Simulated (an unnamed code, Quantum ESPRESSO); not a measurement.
**HfTa in the B2 ordering: electron–phonon coupling with Quantum ESPRESSO**

Aim: mode couplings and λ of HfTa in the B2 ordering by double-delta sums in Quantum ESPRESSO.

Method: DFT PBEsol, scalar-relativistic, plane waves, PAW, in the first sound run; inputs show where later runs differ, in the unnamed code and Quantum ESPRESSO 7.5.

The structure was built from a prototype and need not be the compound's stable phase.

**1. The structure**

The structure is cubic, space group Pm-3m (No. 221). Conventional cell: a = 3.436 Å, b = 3.436 Å, c = 3.436 Å, α = 90.00°, β = 90.00°, γ = 90.00°. Nearest to Hf lie 8 Ta at 2.98 Å. Ta has 8 Hf at 2.98 Å nearest. Farther neighbours are not listed.

**2. Relaxation**

The structure is brought to rest under this functional.

Input file input.yaml:

```yaml
crystal:
  lattice:
    - [3.43638, 0.0, 0.0]
    - [0.0, 3.43638, 0.0]
    - [0.0, 0.0, 3.43638]
  atoms:
    - { symbol: Hf, position: [0.0, 0.0, 0.0] }
    - { symbol: Ta, position: [0.5, 0.5, 0.5] }
kpoints:
  mp_grid: { grid: [8, 8, 8] }
hamiltonian:
  xc: pbesol
scf:
  occupations: { method: gaussian, width: 0.1 }
output:
  forces: true
  stress: true
  eigenvalues: true
relax:
  adjacent_minimum: "off"
  f_tol: 0.005
  max_steps: 80
  cell: { stress_tol: 0.05 }
```

On the command line:

```bash
dft run input.yaml --threads 4 --pin off --max-ram 8192MiB --backend cpu --events-out ev --progress --plain --runs-dir out
```

Numbers of over 12 decimals in the logs are rounded to 6 here.

Log:

```text
[the first part of the log is left out]
  E_xc         = -515.637635
  E_vxc        = -471.020262  (∫ρ·V_xc dr)
  E_paw        = -15080.694460  (= ΣΔE_a)
  E_vpaw       = 1301.944671  (= ΣTr[D̂ρ^β])
  E_aug_tail   = 0.000157  (compensation charges beyond the density's cutoff)
  E_ewald      = -6270.565762
  E_core_change = 1.464738  (= ΣΔE_core)
  E_smearing   = -0.015055  (= −TS)
  E_closure    = 0.000000  (closes the sum)
  Σ components = -25404.155296   (vs F -25404.155296, Δ=0.00e0)
--- Forces (eV/Å), atoms counted from 1 ---
  atom   1  Hf    -0.00000000    -0.00000000    -0.00000000
  atom   2  Ta     0.00000000    -0.00000000    -0.00000000
  max |Σ_I F_I| component: 1.81e-30 eV/Å
--- Stress (GPa, compression-positive) ---
       -0.006728       0.000000       0.000000
        0.000000      -0.006728       0.000000
        0.000000       0.000000      -0.006728
  P = ⅓ Tr σ = -0.0067 GPa (-0.067 kbar)
--- Band table (eV; the first three rows and the last of 35) ---
  k-point 0: bands = ["-47.1670", "-40.8619", "-13.6681", "-13.6681", "-13.6681", "-9.4609", "-9.4609", "-9.4609", "9.1527", "9.1527", "9.1527", "9.1652", "9.1653", "9.1653", "9.1653", "12.4351", "16.6336", "16.6336", "21.0914", "21.0914", "21.0914", "24.3599", "24.3599", "27.2913"]
  k-point 1: bands = ["-47.1661", "-40.8608", "-13.6889", "-13.6620", "-13.6620", "-9.5074", "-9.4650", "-9.4650", "9.1500", "9.1540", "9.1540", "9.1605", "9.1634", "9.1659", "9.1659", "12.7688", "16.8148", "16.8763", "21.0352", "21.0352", "21.2458", "23.7836", "24.5500", "25.5934"]
  k-point 2: bands = ["-47.1637", "-40.8583", "-13.7387", "-13.6470", "-13.6470", "-9.6181", "-9.4749", "-9.4749", "9.1435", "9.1494", "9.1551", "9.1551", "9.1592", "9.1694", "9.1694", "13.7076", "17.3499", "17.3865", "20.9556", "20.9556", "21.6932", "22.4560", "23.8871", "23.8871"]
  k-point 34: bands = ["-47.1491", "-40.8359", "-13.7776", "-13.7776", "-13.7776", "-9.7165", "-9.7165", "-9.7165", "9.1446", "9.1518", "9.1518", "9.1518", "9.1730", "9.1730", "9.1730", "18.9460", "18.9460", "18.9460", "19.2483", "19.2483", "19.2483", "24.5613", "24.5613", "26.1712"]
--- Relaxed structure (5 steps of the walk, 4 accepted, 1 SCFs on fresh bases) ---
  F+E_penalty+E_count = -25404.15529631 eV   max|allowed force component| = 2.630e-30 eV/Å   (the final SCF, on the basis selected at the relaxed cell)
  cell:  # Å, volume = 38.4522 Å³
    - [3.375258, 0, 0]
    - [0, 3.375258, 0]
    - [0, 0.0, 3.375258]
  atoms:
    - { symbol: Hf, position: [0, 0, 0] }
    - { symbol: Ta, position: [0.5, 0.5, 0.5] }
```

Wall time 4.2 s (4 threads of Arm Neoverse V1, shared host); peak memory 0.37 GiB.

Relaxation path:

| step | energy less that of the first step (eV) | largest force component (eV/Å) | pressure (GPa) | volume (Å³) |
| --- | --- | --- | --- | --- |
| 1 | 0.0000 | 0.0000 | -7.41 | 40.58 |
| 2 | 0.1280 | 0.0000 | 17.66 | 34.93 |
| 3 | -0.0512 | 0.0000 | -1.09 | 38.73 |
| 4 | -0.0522 | 0.0000 | 0.11 | 38.43 |
| 5 | -0.0522 | 0.0000 | 0.00 | 38.45 |
| 6 | -0.0517 | 0.0000 | -0.01 | 38.45 |

The log counts 1 steps on a newly chosen plane-wave basis, not all of them marked here; energy and pressure can jump at such steps. Relaxation step 2 was tried and not accepted.

| conventional cell, symmetrised | before | after | change |
| --- | --- | --- | --- |
| a (Å) | 3.436 | 3.375 | -1.8 % |
| b (Å) | 3.436 | 3.375 | -1.8 % |
| c (Å) | 3.436 | 3.375 | -1.8 % |
| volume (Å³/atom) | 20.29 | 19.23 | -5.2 % |

The relaxed structure:

```cif
data_structure
_symmetry_space_group_name_H-M 'P 1'
_symmetry_Int_Tables_number 1
_cell_length_a 3.3753
_cell_length_b 3.3753
_cell_length_c 3.3753
_cell_angle_alpha 90.000
_cell_angle_beta 90.000
_cell_angle_gamma 90.000
_cell_volume 38.45
loop_
_atom_site_label
_atom_site_type_symbol
_atom_site_fract_x
_atom_site_fract_y
_atom_site_fract_z
_atom_site_occupancy
Hf1 Hf 0.00000 0.00000 0.00000 1
Ta2 Ta 0.50000 0.50000 0.50000 1
```

This step gave:

| Property | Result |
| --- | --- |
| pressure | -0.006728 GPa |
| volume per atom | 19.23 Å³ |
| metallic on mesh | yes |
| gap on the k-mesh | 0 eV |

The largest force is now zero by symmetry and the largest stress component 0.0067 GPa.

**3. Second program, ground state**

ph.x needs a tightly converged ground state on the same k mesh; the cell is that of the step before.

This step: DFT PBEsol, scalar-relativistic, plane waves, GBRV ultrasoft pseudopotentials (Quantum ESPRESSO 7.5).

Input file pw.in:

```
&control
   calculation = 'scf'
   prefix = 'x'
   outdir = './tmp'
   pseudo_dir = './pseudo'
   tprnfor = .true.
   tstress = .true.
/
&system
   ibrav = 1
   celldm(1) = 6.37831391
   nat = 2
   ntyp = 2
   ecutwfc = 45.0
   ecutrho = 360.0
   occupations = 'smearing'
   smearing = 'gaussian'
   degauss = 0.01469973
   nbnd = 22
/
&electrons
   conv_thr = 1.0d-11
   mixing_beta = 0.5
/
ATOMIC_SPECIES
 Hf    178.4900  Hf.upf
 Ta    180.9479  Ta.upf
ATOMIC_POSITIONS crystal
 Hf     0.000000000   0.000000000   0.000000000
 Ta     0.500000000   0.500000000   0.500000000
K_POINTS automatic
 6 6 6 0 0 0
```

On the command line:

```bash
OMP_NUM_THREADS=1 mpirun -n 4 pw.x -nk 4 -in pw.in > pw.x.log
```

Log:

```text
Program PWSCF v.7.5

     This program is part of the open-source Quantum ESPRESSO suite
     for quantum simulation of materials; please cite
         "P. Giannozzi et al., J. Phys.:Condens. Matter 21 395502 (2009);
         "P. Giannozzi et al., J. Phys.:Condens. Matter 29 465901 (2017);
         "P. Giannozzi et al., J. Chem. Phys. 152 154105 (2020);
     in publications or presentations arising from this work. More details at

     G-vector sticks info
     --------------------
     sticks:   dense  smooth     PW     G-vecs:    dense   smooth      PW
     Sum        1177     593    185                29855    10635    1863

     Using Slab Decomposition

     bravais-lattice index     =            1
     lattice parameter (alat)  =       6.3783  a.u.
     unit-cell volume          =     259.4882 (a.u.)^3
     number of atoms/cell      =            2
     number of atomic types    =            2
     number of electrons       =        25.00
     number of Kohn-Sham states=           22
     kinetic-energy cutoff     =      45.0000  Ry
     charge density cutoff     =     360.0000  Ry
     scf convergence threshold =      1.0E-11
     mixing beta               =       0.5000
     number of iterations used =            8  plain     mixing
     Exchange-correlation= SLA  PW   PSX  PSC
                           (   1   4  10   8   0   0   0)

     celldm(1)=   6.378314  celldm(2)=   0.000000  celldm(3)=   0.000000
     celldm(4)=   0.000000  celldm(5)=   0.000000  celldm(6)=   0.000000

     crystal axes: (cart. coord. in units of alat)
               a(1) = (   1.000000   0.000000   0.000000 )
               a(2) = (   0.000000   1.000000   0.000000 )
               a(3) = (   0.000000   0.000000   1.000000 )

     reciprocal axes: (cart. coord. in units 2 pi/alat)
               b(1) = (  1.000000  0.000000  0.000000 )
               b(2) = (  0.000000  1.000000  0.000000 )
               b(3) = (  0.000000  0.000000  1.000000 )

     PseudoPot. # 1 for Hf read from file:
     ./pseudo/Hf.upf
     Pseudo is Ultrasoft + core correction, Zval = 12.0
     Using radial grid of  921 points,  8 beta functions with:
                l(1) =   0
                l(2) =   0
                l(3) =   0
                l(4) =   1
                l(5) =   1
                l(6) =   2
                l(7) =   2
                l(8) =   3
     Q(r) pseudized with  6 coefficients,  rinner =    1.200   1.200   1.200
                                                       1.200   1.200   1.200
                                                       1.200

     PseudoPot. # 2 for Ta read from file:
     ./pseudo/Ta.upf
     Pseudo is Ultrasoft + core correction, Zval = 13.0
     Using radial grid of  921 points,  7 beta functions with:
                l(1) =   0
                l(2) =   0
                l(3) =   1
                l(4) =   1
                l(5) =   2
                l(6) =   2
                l(7) =   3
     Q(r) pseudized with  6 coefficients,  rinner =    1.300   1.300   1.300
                                                       1.300   1.300   1.300
                                                       1.300

     atomic species   valence    mass     pseudopotential
     Hf               12.00   178.49000     Hf( 1.00)
     Ta               13.00   180.94790     Ta( 1.00)

     48 Sym. Ops., with inversion, found

   Cartesian axes

     site n.     atom                  positions (alat units)
         1        Hf     tau(   1) = (   0.0000000   0.0000000   0.0000000  )
         2        Ta     tau(   2) = (   0.5000000   0.5000000   0.5000000  )

     number of k points=    20  Gaussian smearing, width (Ry)=  0.0147
                       cart. coord. in units 2pi/alat
        k(    1) = (   0.0000000   0.0000000   0.0000000), wk =   0.0092593
        k(    2) = (   0.0000000   0.0000000   0.1666667), wk =   0.0555556
        k(    3) = (   0.0000000   0.0000000   0.3333333), wk =   0.0555556
        k(    4) = (   0.0000000   0.0000000  -0.5000000), wk =   0.0277778
        k(    5) = (   0.0000000   0.1666667   0.1666667), wk =   0.1111111
        k(    6) = (   0.0000000   0.1666667   0.3333333), wk =   0.2222222
        k(    7) = (   0.0000000   0.1666667  -0.5000000), wk =   0.1111111
        k(    8) = (   0.0000000   0.3333333   0.3333333), wk =   0.1111111
        k(    9) = (   0.0000000   0.3333333  -0.5000000), wk =   0.1111111
        k(   10) = (   0.0000000  -0.5000000  -0.5000000), wk =   0.0277778
        k(   11) = (   0.1666667   0.1666667   0.1666667), wk =   0.0740741
        k(   12) = (   0.1666667   0.1666667   0.3333333), wk =   0.2222222
        k(   13) = (   0.1666667   0.1666667  -0.5000000), wk =   0.1111111
        k(   14) = (   0.1666667   0.3333333   0.3333333), wk =   0.2222222
        k(   15) = (   0.1666667   0.3333333  -0.5000000), wk =   0.2222222
        k(   16) = (   0.1666667  -0.5000000  -0.5000000), wk =   0.0555556
        k(   17) = (   0.3333333   0.3333333   0.3333333), wk =   0.0740741
        k(   18) = (   0.3333333   0.3333333  -0.5000000), wk =   0.1111111
        k(   19) = (   0.3333333  -0.5000000  -0.5000000), wk =   0.0555556
        k(   20) = (  -0.5000000  -0.5000000  -0.5000000), wk =   0.0092593

     Dense  grid:    29855 G-vectors     FFT dimensions: (  40,  40,  40)

     Smooth grid:    10635 G-vectors     FFT dimensions: (  27,  27,  27)

     Initial potential from superposition of free atoms

     starting charge      22.9990, renormalised to      25.0000

     negative rho (up, down):  2.242E-01 0.000E+00
     Starting wfcs are   26 randomized atomic wfcs

     Self-consistent Calculation

     iteration #  1     ecut=    45.00 Ry     beta= 0.50
     Davidson diagonalization with overlap
     ethr =  1.00E-02,  avg # of iterations =  2.7

     negative rho (up, down):  2.143E-01 0.000E+00

     total energy              =    -300.16117623 Ry
     estimated scf accuracy    <       1.19054864 Ry

     iteration #  2     ecut=    45.00 Ry     beta= 0.50
     Davidson diagonalization with overlap
     ethr =  4.76E-03,  avg # of iterations =  2.0

     negative rho (up, down):  2.141E-01 0.000E+00

     total energy              =    -300.23586671 Ry
     estimated scf accuracy    <       0.08534879 Ry

     iteration #  3     ecut=    45.00 Ry     beta= 0.50
     Davidson diagonalization with overlap
     ethr =  3.41E-04,  avg # of iterations =  2.3

     negative rho (up, down):  2.143E-01 0.000E+00

     total energy              =    -300.25380498 Ry
[...]
estimated scf accuracy    <       0.00078259 Ry

     iteration #  5     ecut=    45.00 Ry     beta= 0.50
     Davidson diagonalization with overlap
     ethr =  3.13E-06,  avg # of iterations =  4.3

     negative rho (up, down):  2.155E-01 0.000E+00

     total energy              =    -300.26012501 Ry
     estimated scf accuracy    <       0.00060064 Ry

     iteration #  6     ecut=    45.00 Ry     beta= 0.50
     Davidson diagonalization with overlap
     ethr =  2.40E-06,  avg # of iterations =  2.0

     negative rho (up, down):  2.155E-01 0.000E+00

     total energy              =    -300.26022235 Ry
     estimated scf accuracy    <       0.00000140 Ry

     iteration #  7     ecut=    45.00 Ry     beta= 0.50
     Davidson diagonalization with overlap
     ethr =  5.58E-09,  avg # of iterations =  2.1

     negative rho (up, down):  2.155E-01 0.000E+00

     total energy              =    -300.26022247 Ry
     estimated scf accuracy    <       0.00000097 Ry

     iteration #  8     ecut=    45.00 Ry     beta= 0.50
     Davidson diagonalization with overlap
     ethr =  3.86E-09,  avg # of iterations =  1.9

     negative rho (up, down):  2.155E-01 0.000E+00

     total energy              =    -300.26022264 Ry
     estimated scf accuracy    <          4.2E-09 Ry

     iteration #  9     ecut=    45.00 Ry     beta= 0.50
     Davidson diagonalization with overlap
     ethr =  1.69E-11,  avg # of iterations =  2.0

     negative rho (up, down):  2.155E-01 0.000E+00

     total energy              =    -300.26022264 Ry
     estimated scf accuracy    <          1.2E-09 Ry

     iteration # 10     ecut=    45.00 Ry     beta= 0.50
     Davidson diagonalization with overlap
     ethr =  4.75E-12,  avg # of iterations =  1.9

     negative rho (up, down):  2.155E-01 0.000E+00

     total energy              =    -300.26022264 Ry
     estimated scf accuracy    <          7.3E-11 Ry

     iteration # 11     ecut=    45.00 Ry     beta= 0.50
     Davidson diagonalization with overlap
     ethr =  2.93E-13,  avg # of iterations =  1.2

     negative rho (up, down):  2.155E-01 0.000E+00

     End of self-consistent calculation

          k = 0.0000 0.0000 0.0000 (  1357 PWs)   bands (ev):

   -50.2574 -43.7919 -16.7235 -16.7235 -16.7235 -12.4028 -12.4028 -12.4028
     9.4263  13.6401  13.6401  18.0969  18.0969  18.0969  21.3789  21.3789
    24.3171  24.3171  24.3171  25.2800  25.2800  25.2800

          k = 0.0000 0.0000 0.1667 (  1329 PWs)   bands (ev):

   -50.2557 -43.7901 -16.7585 -16.7131 -16.7131 -12.4819 -12.4094 -12.4094
    10.0129  13.9555  14.0466  18.0027  18.0027  18.3645  20.3995  21.6981
    21.9816  21.9816  23.7108  23.7536  28.2585  28.2585

          k = 0.0000 0.0000 0.3333 (  1310 PWs)   bands (ev):

   -50.2525 -43.7865 -16.8286 -16.6922 -16.6922 -12.6370 -12.4227 -12.4227
    11.5773  14.5401  14.8759  17.9579  17.9579  18.4458  19.1102  20.0057
    20.0057  21.6150  22.3646  22.8222  32.0980  32.0981

          k = 0.0000 0.0000-0.5000 (  1342 PWs)   bands (ev):

   -50.2509 -43.7847 -16.8635 -16.6821 -16.6821 -12.7130 -12.4297 -12.4297
    13.4169  13.6151  16.0003  16.8944  18.1165  18.1165  19.1130  19.1130
    19.8166  21.3874  21.4680  23.1177  30.9573  31.0186

          k = 0.0000 0.1667 0.1667 (  1317 PWs)   bands (ev):

   -50.2541 -43.7882 -16.7683 -16.7387 -16.7041 -12.5066 -12.4503 -12.4125
    10.5419  14.2171  14.4628  17.4242  17.6751  19.0329  20.2717  20.6047
    20.6986  21.3980  24.5087  25.2015  27.2831  28.9380

          k = 0.0000 0.1667 0.3333 (  1324 PWs)   bands (ev):

   -50.2510 -43.7843 -16.8363 -16.7416 -16.6864 -12.6187 -12.4668 -12.4191
    11.9126  14.5066  15.3201  17.1023  17.1753  18.4071  19.1974  19.8732
    20.7265  21.9776  23.5873  23.7429  29.5247  31.4401

          k = 0.0000 0.1667-0.5000 (  1326 PWs)   bands (ev):

   -50.2494 -43.7823 -16.8734 -16.7394 -16.6777 -12.6792 -12.4692 -12.4225
    13.4616  13.6346  16.0738  16.6365  17.2989  17.5362  19.2348  19.6303
    21.6796  21.8105  22.5340  23.2674  30.0542  30.2887

          k = 0.0000 0.3333 0.3333 (  1318 PWs)   bands (ev):

   -50.2481 -43.7798 -16.8592 -16.8305 -16.6746 -12.5952 -12.5405 -12.4117
    12.5870  13.9460  16.3462  16.6306  17.0339  17.1564  19.3590  21.1340
    21.6954  22.5081  24.1445  24.9566  28.2142  30.0886

          k = 0.0000 0.3333-0.5000 (  1328 PWs)   bands (ev):

[...]
21.8216  23.3786  24.0697  24.3326  28.7343  29.2279

          k = 0.0000-0.5000-0.5000 (  1308 PWs)   bands (ev):

[...]
21.6892  23.2326  25.2057  25.2057  28.3269  28.4461

          k = 0.1667 0.1667 0.1667 (  1322 PWs)   bands (ev):

[...]
21.1178  22.2843  22.2843  26.8126  28.0235  28.0235

          k = 0.1667 0.1667 0.3333 (  1317 PWs)   bands (ev):

[...]
21.4914  21.8826  22.5056  25.8557  28.1449  31.2640

          k = 0.1667 0.1667-0.5000 (  1326 PWs)   bands (ev):

[...]
21.2954  22.7467  23.3144  24.0947  29.4144  29.6773

          k = 0.1667 0.3333 0.3333 (  1325 PWs)   bands (ev):

[...]
21.7083  22.8897  23.5349  26.8425  26.9885  30.4707

          k = 0.1667 0.3333-0.5000 (  1320 PWs)   bands (ev):

[...]
21.5535  23.0901  25.0956  25.5145  28.0696  28.1657

          k = 0.1667-0.5000-0.5000 (  1316 PWs)   bands (ev):

[...]
22.0015  23.2817  26.0303  26.0303  27.2487  27.3847

          k = 0.3333 0.3333 0.3333 (  1337 PWs)   bands (ev):

   -50.2438 -43.7728 -16.8248 -16.8119 -16.8119 -12.5861 -12.5861 -12.5635
    14.4613  14.9386  15.9065  15.9065  16.2546  16.2546  21.4649  21.4649
    22.3837  22.3837  24.9747  25.9425  28.4640  29.0069

          k = 0.3333 0.3333-0.5000 (  1326 PWs)   bands (ev):

   -50.2424 -43.7705 -16.8622 -16.8172 -16.7956 -12.6324 -12.6016 -12.5634
    14.7937  14.8287  15.8865  16.0055  16.3593  16.6844  21.3440  21.4414
    22.3053  23.1155  25.6017  26.3890  27.0761  27.2904

          k = 0.3333-0.5000-0.5000 (  1336 PWs)   bands (ev):

   -50.2410 -43.7682 -16.8517 -16.8517 -16.7914 -12.6391 -12.6391 -12.5949
    15.0602  15.1281  15.7435  15.7435  16.9355  16.9355  21.3814  21.5118
    22.8245  23.3828  24.5356  25.4431  27.7963  27.7963

          k =-0.5000-0.5000-0.5000 (  1328 PWs)   bands (ev):

   -50.2396 -43.7658 -16.8333 -16.8333 -16.8333 -12.6580 -12.6580 -12.6580
    15.9403  15.9403  15.9403  16.2590  16.2590  16.2590  21.5515  21.5515
    23.1002  23.4349  23.4349  24.4105  29.2341  29.2341

     the Fermi energy is    17.0189 ev

!    total energy              =    -300.26022264 Ry
     estimated scf accuracy    <          2.3E-12 Ry
     smearing contrib. (-TS)   =      -0.00587962 Ry
     internal energy E=F+TS    =    -300.25434302 Ry

     The total energy is F=E-TS. E is the sum of the following terms:
     one-electron contribution =     -31.71868450 Ry
     hartree contribution      =      27.30140105 Ry
     xc contribution           =    -117.37639586 Ry
     ewald contribution        =    -178.46066371 Ry

     convergence has been achieved in  11 iterations

     negative rho (up, down):  2.155E-01 0.000E+00

     Forces acting on atoms (cartesian axes, Ry/au):

     atom    1 type  1   force =     0.00000000    0.00000000    0.00000000
     atom    2 type  2   force =     0.00000000    0.00000000    0.00000000

     Total force =     0.000000     Total SCF correction =     0.000000

     Computing stress (Cartesian axis) and pressure

     negative rho (up, down):  2.155E-01 0.000E+00
          total   stress  (Ry/bohr**3)                   (kbar)     P=        5.93
   0.00004028   0.00000000   0.00000000            5.93        0.00        0.00
   0.00000000   0.00004028   0.00000000            0.00        5.93        0.00
   0.00000000   0.00000000   0.00004028            0.00        0.00        5.93

     Writing all to output data dir ./tmp/x.save/ :
     XML data file, charge density, pseudopotentials, collected wavefunctions

   JOB DONE.
```

This step gave:

```
pressure : 0.593 GPa
```

With these potentials, mesh and smearing the cell is at 0.59 GPa.

[end of part 1 of 6]

[Logs are printed without paths, hosts, clocks, repeated set-up lines and the standing remarks that a program may print on its own settings, such as how far it seeks lower states.]

[Hosts, paths, dates, database ids (printed as entryN), source tags and the programs' standing remarks are cut or masked in the printed files.]
